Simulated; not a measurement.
# Simulated STM of Ni(100)-(3x1)-Br, hollow site, part 2 of 3

Wanted: filled- and empty-state images of Ni(100)-(3x1)-Br, hollow site.

Plane-wave DFT, PBEsol, built-in PAW (the session's first sound run).

So far, work function, upper face (eV): step 2 (relaxation) 4.16.

## 3. Band densities for the images

This step: plane-wave DFT, PBEsol, built-in PAW; Tersoff-Hamann images.

In the Tersoff-Hamann model the current follows the density of the states between the Fermi level and the bias, at the tip's place. That density is a faint tail, so the mesh is dense, empty bands are added and converged tightly, and narrow windows give the spectrum.

Contents of input.yaml:

```yaml
crystal:
  lattice:
    - [7.4670476093, 0.0, 0.0]
    - [0.0, 2.4890158698, 0.0]
    - [0.0, 0.0, 24.0390179078]
  atoms:
    - { symbol: Ni, position: [0.1666666667, 0.5, 0.3535918161], spin: 0.7 }
    - { symbol: Ni, position: [0.5000000017, 0.5, 0.3535918161], spin: 0.7 }
    - { symbol: Ni, position: [0.8333333317, 0.5, 0.3535918161], spin: 0.7 }
    - { symbol: Ni, position: [1.7e-09, 0.0, 0.4268061216], spin: 0.7 }
    - { symbol: Ni, position: [0.3333333317, 0.0, 0.4268061216], spin: 0.7 }
    - { symbol: Ni, position: [0.6666666667, 0.0, 0.4268061216], spin: 0.7 }
    - { symbol: Ni, position: [0.1666666667, 0.5, 0.4975651109], spin: 0.7 }
    - { symbol: Ni, position: [0.498329895, 0.5, 0.4979534614], spin: 0.7 }
    - { symbol: Ni, position: [0.8350034383, 0.5, 0.4979534614], spin: 0.7 }
    - { symbol: Ni, position: [-0.0056377323, 0.0, 0.5679366558], spin: 0.7 }
    - { symbol: Ni, position: [0.3389710656, 0.0, 0.5679366558], spin: 0.7 }
    - { symbol: Ni, position: [0.6666666667, 0.0, 0.5652963865], spin: 0.7 }
    - { symbol: Br, position: [0.1666666667, 0.5, 0.6465994411] }
magnetization:
  spin_polarized: true
kpoints:
  mp_grid: { grid: [8, 24, 1] }
hamiltonian:
  xc: pbesol
scf:
  occupations: { method: fermi_dirac, width: 0.05 }
  convergence: { dr2_threshold: 1.0e-09 }
  n_extra_bands: 26
efield:
  axis: 3
  dipole_correction: true
  ramp_position: 0.97
  ramp_width: 0.06
output:
  band_densities:
    - { e_range: [-0.3, 0] }
    - { e_range: [-1.0, 0] }
    - { e_range: [-2.0, 0] }
    - { e_range: [0, 0.3] }
    - { e_range: [0, 1.0] }
    - { e_range: [0, 2.0] }
    - { e_range: [-2.0, -1.8] }
    - { e_range: [-1.8, -1.6] }
    - { e_range: [-1.6, -1.4] }
    - { e_range: [-1.4, -1.2] }
    - { e_range: [-1.2, -1.0] }
    - { e_range: [-1.0, -0.8] }
    - { e_range: [-0.8, -0.6] }
    - { e_range: [-0.6, -0.4] }
    - { e_range: [-0.4, -0.2] }
    - { e_range: [-0.2, 0.0] }
    - { e_range: [0.0, 0.2] }
    - { e_range: [0.2, 0.4] }
    - { e_range: [0.4, 0.6] }
    - { e_range: [0.6, 0.8] }
    - { e_range: [0.8, 1.0] }
    - { e_range: [1.0, 1.2] }
    - { e_range: [1.2, 1.4] }
    - { e_range: [1.4, 1.6] }
    - { e_range: [1.6, 1.8] }
    - { e_range: [1.8, 2.0] }
  band_residual_tolerance: 0.0001
  dos: { projected: true, e_range: [-5, 4] }
  write_potential: true
  write_density: true
  volumetric_format: npy
```

Command:

```sh
> dft run input.yaml --threads 4 --pin off --max-ram 12288MiB --backend cpu --events-out ev --progress --plain --runs-dir out
```

Numbers of over 12 decimals in the logs are rounded to 6 here.

Output:

```text
Warning: the band count 138 (scf.n_extra_bands) hosts the net moment |M| = 8.4000 μB (N_el = 223) but caps the reachable moment at 2·n_bands − N_el = 53.0000 μB, below the 139 bands that the automatic rule leaves for it — a moment growing past the seed, or the majority channel's smearing tail, pins there with fewer empty majority states than that count leaves; raise or omit scf.n_extra_bands unless the cap is intended
[...]
Crystal: 13 atoms, lattice volume = 446.780 Å³
Basis set: ecut = 420 eV, 8717 PW (Γ)
Bands: 138, of which v1, the nominal top of the filled ones, is band 112 counted from 1 (111 counted from 0)
Symmetry: 4 space group operations
k-points: 65 of 192
[...]
Starting moments: Σ|m| = 8.4 μB on 12 of 13 sites
[...]
SCF iter   1: F=—  HF=-72379.709565 eV  |F-HF|=—  |Δ(HF+E_count)|=         —  Δρ=3.22e-2 (↑1.82e-2 ↓3.22e-2)  dr2=3.20e1  dr2_m=1.43e0  M=9.646 μB ∫|m|=10.075 μB  β_m=1.00  ethr=3.10e-3  p=0.000 e·Å  D=3.67e-7 V/Å  ΔV_dip=-0.00 eV  dr2_dipole=3.92e0  V_vac-E_F(+/−)=6.92/6.92 eV  ⟨swp⟩=10.3  Hψ=95388  notcnv=0  defer=878
[...]
SCF iter  18: F=-72390.500355 eV  HF=-72390.500355 eV  |F-HF|=1.48e-9  |Δ(HF+E_count)|=  1.02e-10  Δρ=4.02e-7 (↑1.23e-7 ↓4.02e-7)  dr2=9.42e-10  dr2_m=1.02e-10  M=7.928 μB ∫|m|=8.970 μB  ethr=1.00e-12  p=0.089 e·Å  D=3.61e-2 V/Å  ΔV_dip=-0.87 eV  dr2_dipole=2.35e-12  V_vac-E_F(+/−)=4.15/5.02 eV  ⟨swp⟩=17.8  Hψ=93890  notcnv=0
SCF 1 converged in 18 iterations: F = -72390.500355 eV  dr2 = 9.42e-10
[...]
SCF converged after 18 iterations
Magnetization: 7.9284 μB (115.4642 up, 107.5358 down)
Absolute magnetization: 8.9776 μB (∫|ρ↑−ρ↓|, with the PAW one-centre terms)
[...]
Per-site moments (μB) at R_I (Å): [(0.746761, 1.026719), (0.762181, 1.026719), (0.762181, 1.026719), (0.700929, 1.009650), (0.700929, 1.009650), (0.680749, 1.014948), (0.734311, 1.009650), (0.696100, 0.989097), (0.696100, 0.989097), (0.566406, 0.993002), (0.566406, 0.993002), (0.739544, 0.989097), (0.018855, 1.026719)]
Free energy (F): -72390.500355 eV
[...]
Internal energy: -72390.321301 eV  (E = F + TS)
E sigma→0 (E₀):  -72390.410828 eV
Entropy (-TS):   -0.179054 eV (-13.773 meV/atom)
Fermi energy:    2.701533 eV
Dipole field:    D = 0.036135 V/Å  (p = 0.089220 e·Å, saw-weighted, corrected)
Work function:   Φ+ = 4.1472 eV   Φ− = 5.0159 eV
[...]
--- Band table (eV; the first three rows and the last of 130) ---
  k-point 0 ↑: bands = [... 108 lower, 1.9251, 1.9256, 2.0425, 2.0449, 2.0580, 2.1220, 2.1393, 2.1600, ... 22 higher]
  k-point 1 ↑: bands = [... 108 lower, 1.9210, 1.9802, 2.0215, 2.0415, 2.0480, 2.1213, 2.1252, 2.1514, ... 22 higher]
  k-point 2 ↑: bands = [... 108 lower, 1.9096, 1.9187, 1.9803, 2.0300, 2.0458, 2.1189, 2.1217, 2.1837, ... 22 higher]
  k-point 64 ↓: bands = [... 108 lower, 2.9879, 3.0500, 3.2624, 3.4067, 4.5166, 4.5372, 4.5448, 4.6422, ... 22 higher]
--- Band densities, each state counted as filled ---
  window                                       electrons  max residual (eV)  cut levels
  e_range: [-0.3, 0]                 0.817708 + 6.083333             4.4e-6           0
  e_range: [-1, 0]                 14.015625 + 18.177083             4.4e-6           0
  e_range: [-2, 0]                 31.151042 + 32.989583             4.4e-6           0
  e_range: [0, 0.3]                  0.640625 + 6.026042             1.4e-5           0
  e_range: [0, 1]                    2.067708 + 9.072917             4.8e-5           0
  e_range: [0, 2]                   4.015625 + 11.416667             4.8e-5           0
  e_range: [-2, -1.8]                2.510417 + 2.458333             2.5e-6           0
  e_range: [-1.8, -1.6]              3.677083 + 3.333333             2.4e-6           0
  e_range: [-1.6, -1.4]              3.197917 + 3.557292             2.3e-6           0
  e_range: [-1.4, -1.2]              3.760417 + 2.213542             2.4e-6           0
  e_range: [-1.2, -1]                3.989583 + 3.250000             2.5e-6           0
  e_range: [-1, -0.8]                4.625000 + 3.583333             2.5e-6           0
  e_range: [-0.8, -0.6]              4.994792 + 3.593750             2.4e-6           0
  e_range: [-0.6, -0.4]              3.234375 + 3.463542             2.4e-6           0
  e_range: [-0.4, -0.2]              0.682292 + 3.333333             2.4e-6           0
  e_range: [-0.2, 0]                 0.479167 + 4.203125             4.4e-6           0
  e_range: [0, 0.2]                  0.333333 + 3.927083             1.4e-5           0
  e_range: [0.2, 0.4]                0.578125 + 3.250000             1.3e-5           0
  e_range: [0.4, 0.6]                0.338542 + 0.822917             4.8e-5           0
  e_range: [0.6, 0.8]                0.416667 + 0.614583             4.6e-5           0
  e_range: [0.8, 1]                  0.401042 + 0.458333             4.5e-5           0
  e_range: [1, 1.2]                  0.369792 + 0.531250             4.1e-5           0
  e_range: [1.2, 1.4]                0.421875 + 0.406250             3.4e-5           0
  e_range: [1.4, 1.6]                0.442708 + 0.510417             2.8e-5           0
  e_range: [1.6, 1.8]                0.364583 + 0.458333             3.5e-5           0
  e_range: [1.8, 2]                  0.348958 + 0.437500             3.5e-5           0
```

It took 6.6 min on 4 threads of Intel Xeon Platinum 8375C at 2.90GHz (Ice Lake), shared host; peak memory 7.2 GiB.

Numbers from this step:

```yaml
energy_at_zero_smearing: -72390.4108 eV
total_moment: 7.928 μB
work_function_upper_face: 4.147 eV
work_function_lower_face: 5.016 eV
dipole_along_the_normal: 0.08922 e·Å
decay_constant_at_minus_0p3_v: 1.186 Å⁻¹
decay_constant_at_minus_1_v: 1.233 Å⁻¹
decay_constant_at_minus_2_v: 1.263 Å⁻¹
decay_constant_at_plus_0p3_v: 1.143 Å⁻¹
decay_constant_at_plus_1_v: 1.075 Å⁻¹
decay_constant_at_plus_2_v: 0.9455 Å⁻¹
step_between_the_vacuum_levels: -0.8687 eV
```

Tip height over the top atom over a1 and a2. Constant current at the density 1.706e-06 e/Å^3, sample bias +0.3 V.

Ten even steps from '0' (3.03 Å) to '9' (4.35 Å):
```
8899999987654210000123567
8899999987654310000123567
8999999987654310000123567
8999999987654310000124567
8999999987654310000124567
8999999987754310000124567
8999999988754310000124567
8999999988754310000124567
8999999988754310000124567
8999999988754310000124567
8999999988754310000124567
8999999987754310000124567
8999999987654310000124567
8999999987654310000124567
8999999987654310000123567
8899999987654310000123567
8899999987654210000123567
8899999987654210000123567
```
Columns: a1 from 0 to 0.96; rows upwards: a2 from 0 to 0.944.

Tip height over the top atom over a1 and a2. Constant current at the density 6.607e-06 e/Å^3, sample bias +1 V.

Values in Å, 12 rows by 16 columns, each cell a mean:
```
4.16 4.25 4.31 4.30 4.25 4.14 3.99 3.77 3.57 3.37 3.28 3.28 3.38 3.56 3.79 3.98
4.16 4.25 4.31 4.31 4.26 4.15 4.00 3.78 3.57 3.37 3.28 3.28 3.38 3.56 3.80 3.99
4.16 4.26 4.31 4.31 4.26 4.15 4.00 3.78 3.57 3.37 3.28 3.28 3.39 3.57 3.80 3.99
4.17 4.26 4.32 4.32 4.27 4.16 4.01 3.79 3.58 3.38 3.29 3.28 3.39 3.57 3.81 4.00
4.17 4.27 4.32 4.32 4.27 4.16 4.01 3.79 3.58 3.38 3.29 3.29 3.39 3.57 3.81 4.00
4.18 4.27 4.32 4.32 4.27 4.16 4.01 3.79 3.58 3.38 3.29 3.29 3.39 3.57 3.81 4.00
4.17 4.27 4.32 4.32 4.27 4.16 4.01 3.79 3.58 3.38 3.29 3.29 3.39 3.57 3.81 4.00
4.17 4.27 4.32 4.32 4.27 4.16 4.01 3.79 3.58 3.38 3.29 3.29 3.39 3.57 3.81 4.00
4.17 4.26 4.32 4.31 4.26 4.15 4.00 3.78 3.58 3.37 3.29 3.28 3.39 3.57 3.80 3.99
4.16 4.26 4.31 4.31 4.26 4.15 4.00 3.78 3.57 3.37 3.28 3.28 3.38 3.56 3.80 3.99
4.16 4.25 4.31 4.30 4.25 4.14 3.99 3.77 3.57 3.37 3.28 3.28 3.38 3.56 3.79 3.98
4.15 4.25 4.30 4.30 4.25 4.14 3.99 3.77 3.57 3.37 3.28 3.28 3.38 3.56 3.79 3.98
```
Columns: a1 from 0 to 0.96; rows upwards: a2 from 0 to 0.944.

Tip height over the top atom over a1 and a2. Constant current at the density 6.250e-06 e/Å^3, sample bias +1 V, tip polarisation 0.4 along the up spin.

Ten even steps from '_' (3.29 Å) to '@' (4.33 Å):
```
%%%%@@@@@@@@@@%%%%##**++--::..__________..--==++##
%%%%@@@@@@@@@@@@%%##**++--::..__________..--==++##
%%%%@@@@@@@@@@@@%%##**++--::..__________..--==++##
%%%%@@@@@@@@@@@@%%##**++--::..__________..--==++##
%%%%@@@@@@@@@@@@%%##**++--::..__________::--==++##
%%%%@@@@@@@@@@@@%%##**++--::..__________::--==**##
%%%%@@@@@@@@@@@@%%##**++--::..__________::--==**##
%%%%@@@@@@@@@@@@%%##**++--::..________..::--==**##
%%%%@@@@@@@@@@@@%%##**++--::..________..::--==**##
%%%%@@@@@@@@@@@@%%##**++--::..________..::--==**##
%%%%@@@@@@@@@@@@%%##**++--::..__________::--==**##
%%%%@@@@@@@@@@@@%%##**++--::..__________::--==**##
%%%%@@@@@@@@@@@@%%##**++--::..__________::--==++##
%%%%@@@@@@@@@@@@%%##**++--::..__________..--==++##
%%%%@@@@@@@@@@@@%%##**++--::..__________..--==++##
%%%%@@@@@@@@@@@@%%##**++--::..__________..--==++##
%%%%@@@@@@@@@@%%%%##**++--::..__________..--==++##
%%%%@@@@@@@@@@%%%%##**++--::..__________..--==++##
```
Columns: a1 from 0 to 0.96; rows upwards: a2 from 0 to 0.944.

Tip height over the top atom over a1 and a2. Constant current at the density 3.926e-06 e/Å^3, sample bias -2 V.

Ten even steps from '0' (3.20 Å) to '9' (4.33 Å):
```
8899999987653210000013467
8899999987653210000023467
8899999987653210000023467
8899999987653210000023467
8899999987653210000023467
8899999987653210000023467
8999999987653210000123467
8999999987653210000123467
8999999987653210000123467
8999999987653210000123467
8999999987653210000123467
8899999987653210000023467
8899999987653210000023467
8899999987653210000023467
8899999987653210000023467
8899999987653210000023467
8899999987653210000013467
8899999987653210000013467
```
Columns: a1 from 0 to 0.96; rows upwards: a2 from 0 to 0.944.

Density over a1 and a2. Constant height 4 Å over the top atom, sample bias -1 V.

Ten even steps from '_' (0.52 × 1e-6 e/Å³) to '@' (7.09 × 1e-6 e/Å³):
```
++**%%@@@@@@%%##++==--::..________________....::==
++**%%@@@@@@%%##++==--::..________________....::==
++**%%@@@@@@%%##**==--::..________________....::==
++##%%@@@@@@%%##**==--::..________________....::==
++##%%@@@@@@%%##**==--::..________________....::==
++##%%@@@@@@%%##**==--::..________________....::==
++##%%@@@@@@%%##**==--::..________________....::==
++##%%@@@@@@%%##**==--::..________________....--==
++##%%@@@@@@@@##**==--::..________________....--==
++##%%@@@@@@%%##**==--::..________________....--==
++##%%@@@@@@%%##**==--::..________________....::==
++##%%@@@@@@%%##**==--::..________________....::==
++##%%@@@@@@%%##**==--::..________________....::==
++##%%@@@@@@%%##**==--::..________________....::==
++**%%@@@@@@%%##**==--::..________________....::==
++**%%@@@@@@%%##++==--::..________________....::==
++**%%@@@@@@%%##++==--::..________________....::==
++**%%@@@@@@%%##++==--::..________________....::==
```
Columns: a1 from 0 to 0.96; rows upwards: a2 from 0 to 0.944.

Local density of states 4 A over the top atom against energy, zero at the Fermi level; values in e/(Å³ eV):

```csv
energy (eV),mean over the cell,over Br (atom 13),over Ni (atom 10)
-1.90,3.6e-7,1.0e-6,4.5e-7
-1.70,8.4e-7,2.3e-6,1.1e-6
-1.50,8.0e-7,2.0e-6,1.1e-6
-1.30,8.3e-7,2.0e-6,1.1e-6
-1.10,1.6e-6,3.9e-6,2.1e-6
-0.90,1.6e-6,3.8e-6,2.2e-6
-0.70,2.7e-6,6.5e-6,3.6e-6
-0.50,3.7e-6,8.8e-6,4.9e-6
-0.30,3.1e-6,7.2e-6,4.1e-6
-0.10,4.2e-6,9.2e-6,5.6e-6
0.10,4.9e-6,1.2e-5,6.5e-6
0.30,7.1e-6,1.6e-5,9.6e-6
0.50,5.4e-6,1.2e-5,7.2e-6
0.70,7.7e-6,1.6e-5,1.0e-5
0.90,8.0e-6,1.5e-5,9.9e-6
1.10,9.0e-6,1.8e-5,1.1e-5
1.30,1.6e-5,3.3e-5,2.1e-5
1.50,1.8e-5,3.8e-5,2.3e-5
1.70,2.7e-5,5.5e-5,3.5e-5
1.90,2.0e-5,4.0e-5,2.6e-5
```

The spin polarisation of the vacuum states at 4 A by energy, zero at the Fermi level:

```csv
energy (eV),mean over the cell,over Br (atom 13),over Ni (atom 10)
-1.90,-0.0923,-0.219,-0.0508
-1.70,0.102,0.0633,0.146
-1.50,-0.0561,-0.0243,-0.0387
-1.30,0.654,0.749,0.657
-1.10,0.166,0.117,0.190
-0.90,0.204,0.164,0.194
-0.70,0.320,0.297,0.301
-0.50,0.376,0.422,0.370
-0.30,0.129,0.177,0.138
-0.10,-0.104,-0.0183,-0.0949
0.10,-0.221,-0.204,-0.184
0.30,-0.0711,-0.0922,-0.0779
0.50,-0.201,-0.160,-0.215
0.70,-0.210,-0.264,-0.225
0.90,-0.0232,-0.0514,-0.0484
1.10,-0.243,-0.212,-0.244
1.30,0.175,0.214,0.189
1.50,0.166,0.137,0.160
1.70,-0.243,-0.226,-0.240
1.90,0.0338,0.0272,0.0374
```

States from 0 to 1 eV. The planar mean of the window's density by height over the top atom:

```csv
height over the top atom (Å),planar mean of the window's density (e/Å³)
1.50,0.00143
1.75,8.4e-4
2.00,4.9e-4
2.25,2.8e-4
2.50,1.7e-4
2.75,9.7e-5
3.00,5.7e-5
3.25,3.3e-5
3.50,1.9e-5
3.75,1.1e-5
4.00,6.6e-6
4.25,3.9e-6
4.50,2.3e-6
4.75,1.3e-6
5.00,7.8e-7
5.25,4.6e-7
5.50,2.7e-7
5.75,1.6e-7
6.00,9.4e-8
6.25,5.6e-8
6.50,3.3e-8
6.75,2.0e-8
```

Projected DOS per atom over height of the atomic layer and energy from the Fermi level. Layers: Ni3 Ni3 Ni3 Ni3 Br from below.

Ten even steps from '_' (0.03 states/eV) to '@' (3.84 states/eV), each cell a mean:
```
__________
__________
__________
__________
__________
__________
__________
__________
........__
++======__
**----++__
@@%%##@@__
@@++==%%__
##****##__
**====**__
++****++__
--====--__
--====--__
::==++--..
..====::..
__::::..::
__....__::
```
Columns: height of the atomic layer (Å) from 8.5 to 15.5 (not evenly spaced); rows upwards: energy from the Fermi level (eV) from -4.97 to 3.92.

Spin density in the ca plane at fractional y = 0.500, with atoms of Ni and Br within 0.2 Å of it.

Ten even steps from '0' (0.0 e/Å³) to '9' (2.2 e/Å³), each cell a mean:
```
00000000000000000000000000000000000000000000
00000100000000010000000000000000000000000000
00002730000000471000000000000000000000000000
00002840000000471000000000000000000000000000
00000110000000110000000000000000000000000000
00000000000000000000000000000000000000000000
00000000000000000000000000000000000000000000
00000000000000000000000000000000000000000000
00000210000000110000000000000000000000000000
00002940000000582000000000000000000000000000
00001520000000351000000000000000000000000000
00000000000000000000000000000000000000000000
00000000000000000000000000000000000000000000
00000000000000000000000000000000000000000000
00000000000000000000000000000000000000000000
00001420000000341000000000000000000000000000
00002940000000592000000000000000000000000000
00001310000000231000000000000000000000000000
00000000000000000000000000000000000000000000
00000000000000000000000000000000000000000000
```
Columns run along c (16.0 Å, from fractional 0.27 to 0.94 of the cell), rows up along a (7.5 Å). Atoms in or near the plane, at fractional coordinates: Ni at (0.35, 0.17), Ni at (0.35, 0.50), Ni at (0.35, 0.83), Ni at (0.50, 0.17), Ni at (0.50, 0.50), Ni at (0.50, 0.84), Br at (0.65, 0.17).

Band density in the ca plane at fractional y = 0.500, with atoms of Ni and Br within 0.2 Å of it.

Ten steps, logarithmic in the rise over the least value, from '0' (0.0 Å⁻³) to '9' (1.8 Å⁻³), each cell a mean:
```
00011110000000110000000000000000000000000000
00123442000001342000000000000000000000000000
00137984100003785100000000000000000000000000
00137984100003785100000000000000000000000000
00124542000001452000000000000000000000000000
00011110000000110000000000000000000000000000
00000000000000000000000000000000000000000000
00011210000000121000000000000000000000000000
00124653000002453100000000000000000000000000
00147985100003785200000000000000000000000000
00136874100003674100000000000000000000000000
00113331000001332000000000000000000000000000
00001100000000010000000000000000000000000000
00001100000000000000000000000000000000000000
00012321000001231000000011100000000000000000
00136873100003674100000110100000000000000000
00147984100014785200000100000000000000000000
00135763100002563100000111100000000000000000
00012221000000221000000011100000000000000000
00000000000000000000000000000000000000000000
```
Columns run along c (16.0 Å, from fractional 0.27 to 0.94 of the cell), rows up along a (7.5 Å). Atoms in or near the plane, at fractional coordinates: Ni at (0.35, 0.17), Ni at (0.35, 0.50), Ni at (0.35, 0.83), Ni at (0.50, 0.17), Ni at (0.50, 0.50), Ni at (0.50, 0.84), Br at (0.65, 0.17).

(Part 2 of 3 ends here.)

[Logs are printed without paths, hosts, clocks, repeated set-up lines and the standing remarks that a program may print on its own settings, such as how far it seeks lower states.]

[Hosts, paths, dates, database ids (printed as entryN), source tags and the programs' standing remarks are cut or masked in the printed files.]
